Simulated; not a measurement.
**Ga1-xInxAs: band gap against composition**

How does the gap follow the composition?

Calculated with an electronic-structure code, r2SCAN, PAW files of the set soft_1, cutoff 600 eV, Fermi–Dirac smearing 0.02 eV, k-mesh 4×4×4, no spin polarisation, no spin-orbit coupling.

Each composition is one ordered cell of the zinc blende structure with 8 sites to fill (x is the share of In on the Ga sites), chosen so that its near-neighbour pairs are as close to random as the cell allows, with cell and atoms relaxed. The cell at x = 0.125: a = 8.0940 Å, b = 8.0940 Å, c = 8.0940 Å, α = 60.00°, β = 60.00°, γ = 60.00°.

```csv
atom,x,y,z
In,0.0000,0.0000,0.0000
As,0.3750,0.3750,0.3750
As,0.3750,0.3750,0.8750
As,0.3750,0.8750,0.3750
As,0.3896,0.8701,0.8701
As,0.8750,0.3750,0.3750
As,0.8701,0.3896,0.8701
As,0.8701,0.8701,0.3896
As,0.8701,0.8701,0.8701
Ga,0.9999,0.9999,0.5001
Ga,0.9999,0.5001,0.9999
Ga,0.9999,0.5001,0.5001
Ga,0.5001,0.9999,0.9999
Ga,0.5001,0.9999,0.5001
Ga,0.5001,0.5001,0.9999
Ga,0.5000,0.5000,0.5000
```

| x | formula | space group | gap (eV) |
| --- | --- | --- | --- |
| 0 | GaAs | F-43m | 0.970 |
| 0.125 | InGa7As8 | F-43m | 0.685 |
| 0.375 | In3Ga5As8 | R3m | 0.254 |
| 0.5 | InGaAs2 | Ima2 | 0.214 |

**Question.** Fit the trend and give the value at x = 0.25, a row left out above.

Least squares with y = y0 + y1 x + y2 x² gives y0 = 0.9806, y1 = −2.8611 and y2 = 2.6133. At x = 0.25 this is 0.429 eV. The run itself gives 0.404 eV, so the estimate misses by 0.025 eV; the fitted rows themselves lie up to 0.021 eV off the law. The parabola is an interpolation over the tabulated range alone.

At x = 0.625, 0.75, 0.875 and 1 the gap closes or falls under 0.1 eV at this level, and those rows are left out.

One small ordered cell stands for each composition, so a random alloy may differ, and zone-edge valleys can fold onto Γ in it. Semilocal functionals give gaps that are too small, and the error differs from valley to valley, so the order of close valleys can be wrong too. Spin-orbit coupling, left out here, splits the valence top by 0.1 eV or more with such elements and lowers the gap.

Measured cost of this study's runs, whether or not they are used above (cell relaxation and bands, r2SCAN, 16 atoms, k-mesh 4×4×4, cutoff 600 eV), on shared hosts:

| formula | hardware | wall time |
| --- | --- | --- |
| GaAs | 4 threads of Arm Neoverse V1 | 3.6 min |
| InGa7As8 | 4 threads of Intel Xeon Platinum 8259CL at 2.50GHz (Skylake/Cascade Lake) | 3.6 min |
| InGa3As4 | 4 threads of Arm Neoverse V1 | 12 min |
| In3Ga5As8 | 4 threads of Arm Neoverse V2 | 6.4 min |
| InGaAs2 | 4 threads of Intel Xeon 6975P-C (Granite Rapids) | 5 min |
| In5Ga3As8 | 4 threads of Arm Neoverse V1 | 10 min |
| In3GaAs4 | 4 threads of Arm Neoverse V1 | 11 min |
| In7GaAs8 | 4 threads of Arm Neoverse V2 | 4.5 min |
| InAs | 4 threads of Arm Neoverse N1 | 7.4 min |

[Logs are printed without paths, hosts, clocks, repeated set-up lines and the standing remarks that a program may print on its own settings, such as how far it seeks lower states.]
